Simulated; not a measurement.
# How settings change the result for liquid Cu at 1420 K (187 atoms), part 3 of 3

One fixed geometry of liquid Cu at 1420 K (187 atoms) is solved on a ladder of settings. A setting counts as converged where the r.m.s. difference of forces stays under 1 % of the r.m.s. force.

Kohn-Sham DFT, PBE, PAW (set soft_2), plane waves.

The cell: 187 Cu. The network of bonds at the start is that of the classical potential that made the cell. Sampling is at Γ alone, for a cell whose shortest periodic width is 14 Å.

So far. Step 9 (Cutoff 200 eV): Forces differ from the reference by 455 meV/Å r.m.s., 50 % of their size, far over a tolerance of 1 %; the energy by +15387 meV/atom and the pressure by +1.9 GPa. The setting is coarser than the default on purpose.

## (11) What the reference run shows

The comparisons rest on this run, so its electronic structure is set out here.

Neighbours are counted within 3.33 Å (Cu-Cu).

Length of the force by element and coordination:

```
element  coordination  atoms  mean length of the force (eV/Å)  spread  least   most
     Cu           all    187                             1.38   0.759  0.192   4.02
     Cu             9      1                             1.77       0   1.77   1.77
     Cu            10     17                             1.77    1.02  0.643   4.02
     Cu            11     42                             1.57   0.784  0.263   3.49
     Cu            12     79                             1.33   0.728  0.311   3.96
     Cu            13     38                             1.15   0.563  0.192   2.66
     Cu            14      9                             1.16   0.593  0.305   2.29
     Cu            15      1                            0.877       0  0.877  0.877
```

Intrinsic-atomic-orbital charges by element and coordination:

```
element  coordination  atoms  mean charge (e)  spread    least     most
     Cu           all    187                0  0.0244  -0.0717   0.0734
     Cu             9      1          -0.0225       0  -0.0225  -0.0225
     Cu            10     17          -0.0105  0.0196  -0.0387   0.0278
     Cu            11     42          -0.0049   0.023   -0.059   0.0589
     Cu            12     79           3.0e-4  0.0268  -0.0717   0.0734
     Cu            13     38           0.0065  0.0211  -0.0451   0.0402
     Cu            14      9           0.0131  0.0161   -0.015   0.0408
     Cu            15      1           0.0201       0   0.0201   0.0201
```

States in the cell by windows of 1 eV, zero at the Fermi level; the larger projections on atomic orbitals stand beside the total:

```
from (eV)  to (eV)  total   Cu d  Cu s
      -14      -10    0.0    0.0   0.0
      -10       -9    0.9    0.0   0.9
       -9       -8   10.4    0.2  10.1
       -8       -7   25.1    1.0  23.9
       -7       -6   21.4    2.6  18.5
       -6       -5   79.3   34.8  43.3
       -5       -4  281.7  247.2  31.7
       -4       -3  551.0  526.9  16.8
       -3       -2  651.9  634.7  11.6
       -2       -1  405.3  376.2  25.3
       -1        0   30.2   10.6  13.2
        0        1   70.2   13.9  31.0
        1        2   54.1    6.8  22.4
        2        3   40.8    3.7  16.7
        3        4   46.4    2.5  14.1
        4        5   66.8    2.7  22.9
```

The stored curve holds about 2057 of the 3553 electrons; the rest, give or take the few that broadening carries across the Fermi level, lie in deeper levels below its range.

The levels nearest the highest filled one (over half full), pooled over k-points and spins:

```
level less the highest filled one (eV)  occupation
                                -0.175        2.04
                                -0.125        2.07
                                -0.103        2.07
                               -0.0502        1.97
                               -0.0276        1.87
                                     0        1.68
                                0.0854       0.793
                                 0.121       0.431
                                 0.143       0.249
                                 0.169       0.096
                                 0.207      -0.033
                                 0.237      -0.068
```

Electrostatic potential energy in the ac plane at fractional y = 0.166, with atoms of Cu within 0.2 Å of it. With pseudopotentials it is smooth inside the atoms' cores, unlike the true potential.

Ten even steps from '0' (-39 eV) to '9' (17 eV), each cell a mean:
```
99998667999998789986689999999999999999
99985102799962026999999999999999998778
79996213799951015999999999976689984102
79999878899986568999999999976689983001
99999997434799999999988999998999998667
99999984000489766897412599987789999999
99999997323798422686100389841148998668
89987899988999756898644799852248973003
89831148987679999987789999887789973003
99720038963247999731258998889864587668
99975579985468999620048998899610169999
99999999998899999975689999999743479999
77799999743589999999999744699999999999
31379998500169997546897200279998778997
53589999743589983001698522589984113798
98999999998878985113799988999983002799
99986458998656899888999999999997557999
89850004899877999999998668999999999987
78973126999999999999973003899989999976
99998889999999999999983014899988999988
99899999888988899999998778999999998889
74236998423687789987789999999999999899
61004898423689999841148998899999999999
85347999878999999830038999999999999999
```
Columns run along a (13.5 Å; values clipped at the 3rd and 97th percentile), rows up along c (13.5 Å). Atoms in or near the plane, at fractional coordinates: Cu at (0.62, 0.20), Cu at (0.86, 0.36), Cu at (0.24, 0.76), Cu at (0.95, 0.86), Cu at (0.12, 0.61), Cu at (0.47, 0.38), Cu at (0.65, 0.42), Cu at (0.14, 0.25), Cu at (0.94, 0.66), Cu at (0.37, 0.90), Cu at (0.57, 0.73).

Valence density in the ac plane at fractional y = 0.166, with atoms of Cu within 0.2 Å of it. It is the smooth field of the valence electrons, not physical close to the nuclei.

Ten steps, logarithmic in the rise over the least value, from '0' (0 e/Å³) to '9' (46 e/Å³), each cell a mean:
```
00001232000001110012210000000000000000
00003785200026862000000000000000001221
10002664100037973000000000012200014785
20000111000012321000000000012210014896
00000001454100000000011000000000001232
00000003797310122101466300011210000000
00000002465201354212698410136641001221
10001100011000232111344200135631015884
10147731012210000011110000111110015884
00158841024541000147631001111134311221
00023310013431000258741001101267620000
00000000001100000023210000000135410000
12100000145310000000000244200000000000
45410001378620002442101488510000111001
34310000145310015896201366310014774101
01000000001111013774100000000015895200
00013431000232100110000000000001332000
10137973000111000000001221000000000011
10025752000000000000015884100000000012
00000110000000000000014774100011000011
00100000011001100000001221000000001110
14652001354211110011110000000000000100
26973101454210000147641001100000000000
13441000111000000147741000000000000000
```
Columns run along a (13.5 Å), rows up along c (13.5 Å). Atoms in or near the plane, at fractional coordinates: Cu at (0.62, 0.20), Cu at (0.86, 0.36), Cu at (0.24, 0.76), Cu at (0.95, 0.86), Cu at (0.12, 0.61), Cu at (0.47, 0.38), Cu at (0.65, 0.42), Cu at (0.14, 0.25), Cu at (0.94, 0.66), Cu at (0.37, 0.90), Cu at (0.57, 0.73).

Intrinsic-atomic-orbital charges run from -0.07 to +0.07 e. Among metals such projection charges depend strongly on the orbitals used and are no measure of ionicity. Within 0.4 eV of the Fermi level the largest share is Cu s (64 % of the projected weight).

## (12) Local order

These statistics describe the geometry on which the runs were made.

Density 7.97 g/cm³, 13.24 Å³ an atom.

Pair distribution function in bins of 0.1 Å:

```
r (Å)  total
 1.95   0.00
 2.05   0.08
 2.15   0.39
 2.25   1.09
 2.35   2.17
 2.45   2.74
 2.55   2.68
 2.65   2.32
 2.75   2.03
 2.85   1.39
 2.95   0.90
 3.05   0.84
 3.15   0.65
 3.25   0.54
 3.35   0.48
 3.45   0.56
 3.55   0.60
 3.65   0.57
 3.75   0.61
 3.85   0.70
 3.95   0.79
 4.05   0.88
 4.15   1.05
 4.25   1.08
 4.35   1.29
 4.45   1.18
 4.55   1.43
 4.65   1.29
 4.75   1.24
 4.85   1.22
 4.95   1.07
 5.05   1.06
 5.15   1.07
 5.25   0.95
 5.35   0.92
 5.45   0.93
 5.55   0.76
 5.65   0.88
 5.75   0.77
 5.85   0.80
 5.95   0.90
 6.05   0.86
 6.15   1.01
 6.25   0.96
```

Bonds by pair of elements; cutoffs follow the first minimum of g(r), held within bounds set by covalent radii, and pairs that aren't listed don't count as bonded:

```
pair A-B  cutoff (Å)  bonds  mean length (Å)  spread (Å)  shortest (Å)  B about A  A about B
   Cu-Cu        3.33   1112             2.69        0.28          2.03       11.9       11.9
```

How many atoms have how many bonded neighbours:

```
element  mean  9  10  11  12  13  14  15
     Cu  11.9  1  17  42  79  38   9   1
```

The first maximum of g(r) stands at about 2.5 Å. By these cutoffs 42 % of Cu atoms have 12 bonded neighbours.

Local excerpt of 14 atoms (numbers count through the whole input) about Cu77, which has 13 bonded neighbours where the commonest count for Cu is 12; x, y, z are measured from there.

```
 atom      x      y      z  distance (Å)  bonds  intrinsic-atomic-orbital charge (e)     Fx     Fy  Fz (eV/Å)
 Cu77   0.00   0.00   0.00          0.00     13                                 0.01   0.44   0.10      -0.96
Cu127  -1.27   1.71   0.74          2.26     13                                 0.03   0.10   1.71       0.07
 Cu59   0.46  -1.93   1.35          2.40     12                                -0.01   0.17  -0.77       0.58
 Cu41  -1.80  -1.52   0.55          2.42     12                                 0.02  -0.47  -0.26       0.61
Cu150   1.93  -1.29  -0.87          2.48     13                                 0.02   0.99   1.00      -0.13
  Cu1  -0.22  -2.23  -1.21          2.55     15                                 0.02   0.30  -0.18       0.80
Cu134   1.57   1.99  -0.29          2.55     13                                 0.00  -1.30   0.32      -1.24
Cu139  -0.40   0.10   2.57          2.60     12                                 0.04  -0.76  -1.04      -0.16
 Cu36   2.02  -0.25   1.65          2.62     14                                 0.01  -0.50   0.67       0.31
 Cu85   1.05   0.63  -2.34          2.64     13                                 0.01   1.09   0.26       0.00
Cu178  -0.99  -0.46  -2.64          2.86     12                                 0.02  -1.45   0.43      -0.31
 Cu68  -0.73   2.37  -1.49          2.89     13                                 0.00   0.25   0.27       0.80
Cu129   1.05   1.82   2.01          2.90     12                                 0.04  -0.22   1.31      -0.25
 Cu63  -2.82   0.03  -0.92          2.96     14                                -0.01  -0.19   0.98       0.33
```

The column of bonds counts only the pairs Cu-Cu within 3.33 Å; other neighbours, such as metal atoms beside each other in a compound, aren't counted, and periodic images can show an atom twice.

## (13) Results

```json
{"free energy per atom": "-6624.8757 eV/atom", "pressure": "1.044 GPa", "r.m.s. force component": "0.9083 eV/Å", "wall time of the 8 DFT runs": "1.7 h"}
```

In words: Tightening the reference moves its forces by 0.100 % with a cutoff of 500 eV, within the tolerance. No finished run tests a denser k-mesh on its own, so convergence there is open, and in a cell without a clear gap sampling can be the largest error. Of the other numerical variants, support functions high (0.13 %) stays within 1 % of the reference; cutoff 200 eV (50 %) lies over 1 %. Among the changes of functional, dispersion, potentials or spin set against this reference, functional r2SCAN (500 eV) moves the forces most, by 75 meV/Å r.m.s. (8.3 %). At 187 atoms the run with support functions high takes roughly 6.8 times the time of plane waves (whose run also made extra analyses, so the like-for-like ratio is larger), in 33 SCF cycles against 12. Differences between support functions and plane waves include what basis error the plane-wave run still has.

6 levels are partly filled, by over 2 % (at Γ alone), as in a metal. Counting bonds as in the table, 42 % of Cu atoms have 12 bonded neighbours.

What to keep in mind: The force components of 0.91 eV/Å r.m.s. reflect the temperature of the frame as well as the gap between the generating potential and DFT. The pressure of a single frame lacks the kinetic term.

Wall times in the study that this comes from, which may hold more runs than are used here (Cu, 187 atoms, k-mesh 1×1×1), all on 8 threads of Arm Neoverse V1, shared host:

| run | level | cutoff | wall time |
| --- | --- | --- | --- |
| SCF and DOS | PBE | 420 eV | 6.7 min |
| SCF and DOS | PBE, high-accuracy support functions | 420 eV | 46 min |
| SCF and DOS | PBE+D3(BJ) | 420 eV | 6.3 min |
| SCF and DOS | RPBE | 420 eV | 6.2 min |
| SCF and DOS | PBE | 700 eV | 14 min |
| SCF and DOS | r2SCAN | 500 eV | 13 min |
| SCF and DOS | PBE | 500 eV | 7.9 min |
| SCF and DOS (altered settings) | PBE | 200 eV | 3.5 min |

[Logs are printed without paths, hosts, clocks, repeated set-up lines and the standing remarks that a program may print on its own settings, such as how far it seeks lower states.]

[Hosts, paths, dates, database ids (printed as entryN), source tags and the programs' standing remarks are cut or masked in the printed files.]
